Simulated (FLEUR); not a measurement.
# Anisotropy, exchange couplings and Dzyaloshinskii–Moriya interaction of 1 ML Cr on Ta(001), 1 substrate layers with FLEUR

Aim: the anisotropy, exchange couplings and Dzyaloshinskii–Moriya interaction of 1 ML Cr on Ta(001), 1 substrate layers from single passes in the potential of one collinear state.

Program: FLEUR MaX-R8.1. Level of theory: PBE; all-electron FLAPW film, Dirac cores, scalar-relativistic bands. Results are calculated unless marked as measured.

### Step 1. The starting structure

The cell holds 2 atoms: 1 Ta and 1 Cr. Cell: a = 3.303 Å, b = 3.303 Å, c = 15.375 Å, α = 90.0°, β = 90.0°, γ = 90.0°. Pseudomorphic film on a typed substrate lattice, hard-sphere layer spacings, unrelaxed. Vacuum lies along c.

### Step 2. Reference state

The force theorems are single passes in this state's potential, so it has to be converged first.

No symmetry is used, so that later steps may turn the spins freely; k and −k are joined. FLEUR takes the sheet as a true film: the images along c are dropped, heights are typed in bohr, and the vacuum on both sides is semi-infinite. inpgen writes inp.xml from crystal.txt; cutoffs, mixing, functional, smearing and local orbitals are then set in the file. The k list scf (kpts.xml, not shown) is a Γ-centred 10×10×1 mesh; where the ranks do not divide the number of points, some are split in two of half the weight.

The input, inp.xml:

```
<?xml version="1.0" encoding="UTF-8" standalone="no"?>
<fleurInput fleurInputVersion="0.39">
   <comment>
      TaCr
   </comment>
   <calculationSetup>
      <cutoffs Kmax="3.6" Gmax="10.8" GmaxXC="10.8" numbands="0"/>
      <scfLoop itmax="120" minDistance="0.00002" maxIterBroyd="15" imix="Anderson" alpha="0.03" precondParam="0.0" spinf="2.0" sdNocoIR="T"/>
      <coreElectrons ctail="F" frcor="F" kcrel="0" coretail_lmax="0"/>
      <xcFunctional name="pbe" relativisticCorrections="F"/>
      <magnetism jspins="2" l_noco="F" l_ss="F">
         <qss>0.0 0.0 0.0</qss>
         <mtNocoParams l_mperp="F" l_mtNocoPot="F" l_relaxSQA="F" mag_mixing_scheme="0" mix_RelaxWeightOffD="1.0" l_constrained="F" mix_constr="1.0"/>
         <sourceFreeMag l_sourceFree="F" l_scaleMag="F" mag_scale="1.0"/>
      </magnetism>
      <soc l_soc="F" theta="0.0" phi="0.0" spav="F"/>
      <expertModes spex="0" secvar="F"/>
      <geometryOptimization l_f="F" forcealpha="1.0" forcemix="BFGS" epsdisp="0.00001" epsforce="0.00001"/>
      <ldaU l_linMix="F" mixParam="0.05" spinf="1.0"/>
   </calculationSetup>
   <cell>
      <bzIntegration valenceElectrons="41.0" mode="hist" fermiSmearingEnergy="0.00110248">
         <kPointListSelection listName="scf"/>
         <xi:include xmlns:xi="http://www.w3.org/2001/XInclude" href="kpts.xml"> </xi:include>
      </bzIntegration>
      <xi:include xmlns:xi="http://www.w3.org/2001/XInclude" href="sym.xml"> </xi:include>
      <filmLattice scale="1.0" dVac="8.26" dTilda="10.76">
         <bravaisMatrixFilm>
            <row-1>    6.2409339100589758     0.0000000000000000</row-1>
            <row-2>    0.0000000000000000     6.2409339100589758</row-2>
         </bravaisMatrixFilm>
         <vacuumEnergyParameters vacuum="1" spinUp="-.25" spinDown="-.25"/>
         <vacuumEnergyParameters vacuum="2" spinUp="-.25" spinDown="-.25"/>
      </filmLattice>
   </cell>
   <atomSpecies>
      <species name="Tantalum (Ta)" element="Ta" atomicNumber="73">
         <mtSphere radius="2.43" gridPoints="803" logIncrement="0.017"/>
         <atomicCutoffs lmax="10" lnonsphr="8"/>
         <electronConfig flipSpins="F">
            <coreConfig>(1s1/2) (2s1/2) (2p1/2) (2p3/2) (3s1/2) (3p1/2) (3p3/2) (4s1/2) (3d3/2) (3d5/2) (4p1/2) (4p3/2) (4d3/2) (4d5/2)</coreConfig>
            <valenceConfig>(5s1/2) (5p1/2) (5p3/2) (6s1/2) (4f5/2) (4f7/2) (5d3/2) (5d5/2)</valenceConfig>
            <stateOccupation state="(5d3/2)" spinUp="0.600000" spinDown="0.600000"/>
            <stateOccupation state="(5d5/2)" spinUp="0.900000" spinDown="0.900000"/>
         </electronConfig>
         <energyParameters s="6" p="6" d="5" f="5"/>
         <lo type="SCLO" l="0" n="5" eDeriv="0"/>
         <lo type="SCLO" l="1" n="5" eDeriv="0"/>
         <lo type="SCLO" l="3" n="4" eDeriv="0"/>
      </species>
      <species name="Chromium (2.500" element="Cr" atomicNumber="24">
         <mtSphere radius="2.43" gridPoints="803" logIncrement="0.015"/>
         <atomicCutoffs lmax="10" lnonsphr="8"/>
         <electronConfig flipSpins="F">
            <coreConfig>(1s1/2) (2s1/2) (2p1/2) (2p3/2)</coreConfig>
            <valenceConfig>(3s1/2) (3p1/2) (3p3/2) (4s1/2) (3d3/2) (3d5/2)</valenceConfig>
            <stateOccupation state="(4s1/2)" spinUp="0.5" spinDown="0.5"/>
            <stateOccupation state="(3d3/2)" spinUp="1.0" spinDown="1.0"/>
            <stateOccupation state="(3d5/2)" spinUp="2.75" spinDown="0.25"/>
         </electronConfig>
         <energyParameters s="4" p="4" d="3" f="4"/>
         <lo type="SCLO" l="0" n="3" eDeriv="0"/>
         <lo type="SCLO" l="1" n="3" eDeriv="0"/>
      </species>
   </atomSpecies>
   <atomGroups>
      <atomGroup species="Tantalum (Ta)">
         <filmPos label="                   1">.0000000000 .0000000000 -1.2992990637</filmPos>
         <force calculate="T" relaxXYZ="TTT"/>
         <nocoParams  alpha="0.0" beta="0.0"/>
      </atomGroup>
      <atomGroup species="Chromium (2.500">
         <filmPos label="                   2">1.000/2.000 1.000/2.000 1.2992990637</filmPos>
         <force calculate="T" relaxXYZ="TTT"/>
         <nocoParams  alpha="0.0" beta="0.0"/>
      </atomGroup>
   </atomGroups>
   <output dos="F" band="F" slice="F">
      <bandDOS minEnergy="-.5*Htr" maxEnergy="0.5*Htr" sigma="0.015" storeEVData="T"/>
      <plotting iplot="0" polar="F">
         <plot TwoD="T" vec1="  1.0  0.0  0.0" vec2="  0.0  1.0  0.0" vec3="  0.0  0.0  1.0" zero="  0.0  0.0 -0.5" file="plot"/>
      </plotting>
      <moessbauerParams electricFieldGradient="F" isomerShift="F" coreHyperfine="F" valenceHyperfine="F"/>
   </output>
</fleurInput>
```

The input, crystal.txt:

```
TaCr
&input film=T cartesian=F /
3.30256000000  0.00000000000  0.00000000000
0.00000000000  3.30256000000  0.00000000000
0.00000000000  0.00000000000  1.00000000000
1.8897261246
1.0 1.0 1.0

2
73 0.00000000000  0.00000000000  -1.29929906369
24 0.50000000000  0.50000000000  1.29929906369 : 2.500

&kpt div1=10 div2=10 div3=1 gamma=T /
```

The run is started by

```console
$ OMP_NUM_THREADS=1 inpgen -f crystal.txt -nosym -noco > inpgen.log  # inp.xml is then edited as shown
$ OMP_NUM_THREADS=1 mpirun -n 4 fleur_MPI > fleur.log
```

Output:

```text
Welcome to FLEUR        (www.flapw.de)
      MaX-Release 8.1          (www.max-centre.eu)

 ========== k-point set info ==========
 Selected k-point list: scf
 k-point list type: mesh
 0 x 0 x 0
 Number of k points: 52

 ------------Calculation Setup---------------------------
 Number of MPI-tasks      :            4
 Number of PE/node        :            4
 Number of OMP-threads    :            1
 k-points in parallel     :            4
 pe's per k-point         :            1
 No of k-point loops      :           13
 Eigenvalue solver        :       lapack
 Number of basis functions:          386
 Approximate size of matrices (H+S) per k-point:         0.004 GB
 --------------------------------------------------------
 Iteration:     1   Distance:      42.85409077 me/bohr^3
 Iteration:     2   Distance:      19.82488907 me/bohr^3
 Iteration:     3   Distance:      13.40773640 me/bohr^3
 Iteration:     4   Distance:       9.93294462 me/bohr^3
 Iteration:     5   Distance:       6.44611731 me/bohr^3
 Iteration:     6   Distance:       6.43592081 me/bohr^3
 Iteration:     7   Distance:       4.79992538 me/bohr^3
 Iteration:     8   Distance:       3.54723409 me/bohr^3
 Iteration:     9   Distance:       3.30988040 me/bohr^3
 Iteration:    10   Distance:       3.54287114 me/bohr^3
[... 28 iterations left out ...]
 Iteration:    39   Distance:       0.00094082 me/bohr^3
 Iteration:    40   Distance:       0.00094942 me/bohr^3
 Iteration:    41   Distance:       0.00027266 me/bohr^3
 Iteration:    42   Distance:       0.00030383 me/bohr^3
 Iteration:    43   Distance:       0.00006261 me/bohr^3
 Iteration:    44   Distance:       0.00005310 me/bohr^3
 Iteration:    45   Distance:       0.00004980 me/bohr^3
 Iteration:    46   Distance:       0.00003881 me/bohr^3
 Iteration:    47   Distance:       0.00002134 me/bohr^3
 Iteration:    48   Distance:       0.00001860 me/bohr^3

 ********************************************************************
 Run finished successfully
 Stop message:
   all done
 ********************************************************************

--- out.xml (last complete iteration) ---
<iteration numberForCurrentRun="   48" overallNumber="   48">
         [... left out ...]
         <bandgap value="0.0140009377" units="eV"/>
         <sumValenceSingleParticleEnergies value="-43.8369241031" units="Htr"/>
         <FermiEnergy value="-0.1362737744" units="Htr"/>
         <valenceDensity>
            <mtCharges spin="1">
               <mtCharge atomType="1" total="11.7601317" s="1.1424205" p="2.9961008" d="0.6218114" f="6.9977773"/>
               <mtCharge atomType="2" total="7.6390849" s="1.1932260" p="3.1002846" d="3.3400600" f="0.0043177"/>
            </mtCharges>
            <mtCharges spin="2">
               <mtCharge atomType="1" total="12.6441530" s="1.1789591" p="3.0084604" d="1.4625457" f="6.9934406"/>
               <mtCharge atomType="2" total="5.0455505" s="1.1681624" p="3.1051184" d="0.7616882" f="0.0083959"/>
            </mtCharges>
            <spinDependentCharge spin="1" total="21.1607740" interstitial="1.6426682" mtSpheres="19.3992166" vacuum1="0.0775875" vacuum2="0.0413016"/>
            <spinDependentCharge spin="2" total="19.8392262" interstitial="1.9468361" mtSpheres="17.6897035" vacuum1="0.0301350" vacuum2="0.1725516"/>
            <totalCharge value="41.0000001853"/>
         </valenceDensity>
         [... left out ...]
         <allElectronCharges>
            <spinDependentCharge spin="1" total="49.1607740" interstitial="1.6426698" mtSpheres="47.3992150" vacuum1="0.0775875" vacuum2="0.0413016"/>
            <spinDependentCharge spin="2" total="47.8392262" interstitial="1.9468377" mtSpheres="45.6897019" vacuum1="0.0301350" vacuum2="0.1725516"/>
            <totalCharge value="97.0000001849"/>
         </allElectronCharges>
         <magneticMomentsInMTSpheres units="muBohr">
            <globalMagMoment atomType="1" vec="0.00000   0.00000  -0.88402"/>
            <localMagMoment atomType="1" vec="0.00000   0.00000  -0.88402"/>
            <globalMagMoment atomType="2" vec="0.00000   0.00000   2.59353"/>
            <localMagMoment atomType="2" vec="0.00000   0.00000   2.59353"/>
         </magneticMomentsInMTSpheres>
         <moessbauerParams unitsHFF="kG" unitsIS="e/bohr^3" unitsEFG="Htr/bohr^2">
         </moessbauerParams>
         <totalEnergy value="   -16676.8579634106" units="Htr">
            <sumOfEigenvalues value="   -10220.4784151709">
               <coreElectrons value="-10176.6414910678"/>
               <valenceElectrons value="-43.8369241031"/>
            </sumOfEigenvalues>
            <densityCoulombPotentialIntegral value="-28348.2823660390"/>
            <densityEffectivePotentialIntegral value="-28826.9035135948"/>
            <chargeDenXCDenIntegral value="-366.2773660861"/>
            <FockExchangeEnergyValence value="0.0000000000"/>
            <FockExchangeEnergyCore value="0.0000000000"/>
            <atomTypeDependentContributions atomType="1">
               <electronNucleiInteractionDifferentMTs value="19459.8039574922"/>
               <MadelungTerm value="-29.0488508324"/>
            </atomTypeDependentContributions>
            <atomTypeDependentContributions atomType="2">
               <electronNucleiInteractionDifferentMTs value="1249.4560329566"/>
               <MadelungTerm value="-4.5556714476"/>
            </atomTypeDependentContributions>
            <tkbTimesEntropy value="0.0003907100"/>
            <freeEnergy value="-16676.8583541206"/>
            <extrapolationTo0K value="-16676.8581587656"/>
         </totalEnergy>
         <densityConvergence units="me/bohr^3">
            <chargeDensity spin="1" distance="0.0000120587"/>
            <chargeDensity spin="2" distance="0.0000089243"/>
            <overallChargeDensity distance="0.0000102027"/>
            <spinDensity distance="0.0000186015"/>
         </densityConvergence>
      </iteration>
```

Wall time 3.7 min (4 MPI ranks of Arm Neoverse V1, shared host); peak memory 0.93 GiB.

This step gave:

| Item | Value |
| --- | --- |
| free energy | -453800.4340 eV |
| program's band gap on this mesh (in a metal only a level spacing) | 0.01400 eV |
| magnetization | 1.321 μB |
| final state | ferromagnetic, with opposed induced moments |
| largest moment | 2.594 μB |

After 48 cycles the largest moment stands at 2.59 μB.

### Step 3. Energy against the direction of the moments, rung 1

Anisotropy is a small difference, so it is taken from sums over occupied states at a frozen potential, where most errors cancel.

One pass with spin–orbit coupling for each direction, from the saved density. The k list mae (kpts.xml, not shown) is a Γ-centred 14×14×1 mesh.

inp.xml: that of step 2 with these lines changed.

```diff
@@ -6,4 +6,4 @@
    <calculationSetup>
-      <cutoffs Kmax="3.6" Gmax="10.8" GmaxXC="10.8" numbands="0"/>
-      <scfLoop itmax="120" minDistance="0.00002" maxIterBroyd="15" imix="Anderson" alpha="0.03" precondParam="0.0" spinf="2.0" sdNocoIR="T"/>
+      <cutoffs Kmax="3.6" Gmax="10.8" GmaxXC="10.8" numbands="57"/>
+      <scfLoop itmax="1" minDistance="0.00002" maxIterBroyd="15" imix="Anderson" alpha="0.03" precondParam="0.0" spinf="2.0" sdNocoIR="T"/>
       <coreElectrons ctail="F" frcor="F" kcrel="0" coretail_lmax="0"/>
@@ -15,3 +15,3 @@
       </magnetism>
-      <soc l_soc="F" theta="0.0" phi="0.0" spav="F"/>
+      <soc l_soc="T" theta="0.0" phi="0.0" spav="F"/>
       <expertModes spex="0" secvar="F"/>
@@ -22,3 +22,3 @@
       <bzIntegration valenceElectrons="41.0" mode="hist" fermiSmearingEnergy="0.00110248">
-         <kPointListSelection listName="scf"/>
+         <kPointListSelection listName="mae"/>
          <xi:include xmlns:xi="http://www.w3.org/2001/XInclude" href="kpts.xml"> </xi:include>
@@ -84,2 +84,5 @@
    </output>
+   <forceTheorem>
+      <MAE theta="0.0 1.5707963 1.5707963" phi="0.0 0.0 1.5707963"/>
+   </forceTheorem>
 </fleurInput>
```

The run is started by

```console
$ OMP_NUM_THREADS=1 mpirun -n 4 fleur_MPI -warn_only > fleur.log
```

Output:

```text
[banner, memory and clock lines left out]
Welcome to FLEUR        (www.flapw.de)
      MaX-Release 8.1          (www.max-centre.eu)
 numbands is too small. Setting parameter to default value.
 changed numbands (input%neig) to           64
 numbands is too small. Setting parameter to default value.
 changed numbands (input%neig) to           64
 numbands is too small. Setting parameter to default value.
 changed numbands (input%neig) to           64
 numbands is too small. Setting parameter to default value.
 changed numbands (input%neig) to           64

 ========== k-point set info ==========
 Selected k-point list: mae
 k-point list type: mesh
 0 x 0 x 0
 Number of k points: 196

 [... set-up left out ...]
 ********************************************************************
 Run finished successfully
 Stop message:
   Forcetheorem MAE
 ********************************************************************

--- out.xml (force theorem) ---
<Forcetheorem_MAE Angles="3" units="Htr">
            <Angle theta="0.0000000" phi="0.0000000" ev-sum="-43.857880770"/>
            <Angle theta="1.5707963" phi="0.0000000" ev-sum="-43.857980642"/>
            <Angle theta="1.5707963" phi="1.5707963" ev-sum="-43.857980642"/>
         </Forcetheorem_MAE>
```

Elapsed: 37 s, on 4 MPI ranks; peak memory 0.73 GiB; 2.4 min of CPU time.

Anisotropy energies, by row:

```
axis  x  y  z  band energy less the first axis' (meV a cell)
   z  0  0  1                                              0
   x  1  0  0                                         -2.718
   y  0  1  0                                         -2.718
```

Shape anisotropy is not in these numbers.

### Step 4. Energy against the direction of the moments, rung 2

A second rung shows how far the first can be trusted.

The k list mae (kpts.xml, not shown) is a Γ-centred 20×20×1 mesh.

inp.xml: that of step 3 with these lines changed.

```diff
@@ -6,3 +6,3 @@
    <calculationSetup>
-      <cutoffs Kmax="3.6" Gmax="10.8" GmaxXC="10.8" numbands="57"/>
+      <cutoffs Kmax="3.6" Gmax="10.8" GmaxXC="10.8" numbands="97"/>
       <scfLoop itmax="1" minDistance="0.00002" maxIterBroyd="15" imix="Anderson" alpha="0.03" precondParam="0.0" spinf="2.0" sdNocoIR="T"/>
```

Output:

```text
[banner, memory and clock lines left out]
Welcome to FLEUR        (www.flapw.de)
      MaX-Release 8.1          (www.max-centre.eu)

 ========== k-point set info ==========
 Selected k-point list: mae
 k-point list type: mesh
 0 x 0 x 0
 Number of k points: 400

 [... set-up left out ...]
 ********************************************************************
 Run finished successfully
 Stop message:
   Forcetheorem MAE
 ********************************************************************

--- out.xml (force theorem) ---
<Forcetheorem_MAE Angles="3" units="Htr">
            <Angle theta="0.0000000" phi="0.0000000" ev-sum="-43.863854797"/>
            <Angle theta="1.5707963" phi="0.0000000" ev-sum="-43.863938175"/>
            <Angle theta="1.5707963" phi="1.5707963" ev-sum="-43.863938181"/>
         </Forcetheorem_MAE>
```

Elapsed: 92 s, on 4 MPI ranks; peak memory 1.4 GiB; 6.1 min of CPU time.

Anisotropy energies, by row:

```
axis  x  y  z  band energy less the first axis' (meV a cell)
   z  0  0  1                                              0
   x  1  0  0                                         -2.269
   y  0  1  0                                         -2.269
```

(Part 1 of 4 ends here.)

[Logs and program files are shortened in this print: banners, set-up blocks, solver, clock and traceback lines can be left out without a mark of their own.]

[Logs are printed without paths, hosts, clocks, repeated set-up lines and the standing remarks that a program may print on its own settings, such as how far it seeks lower states.]

[Hosts, paths, dates, database ids (printed as entryN), source tags and the programs' standing remarks are cut or masked in the printed files.]

[Where a cell is said to come from a database of computed structures, the database is the Materials Project.]
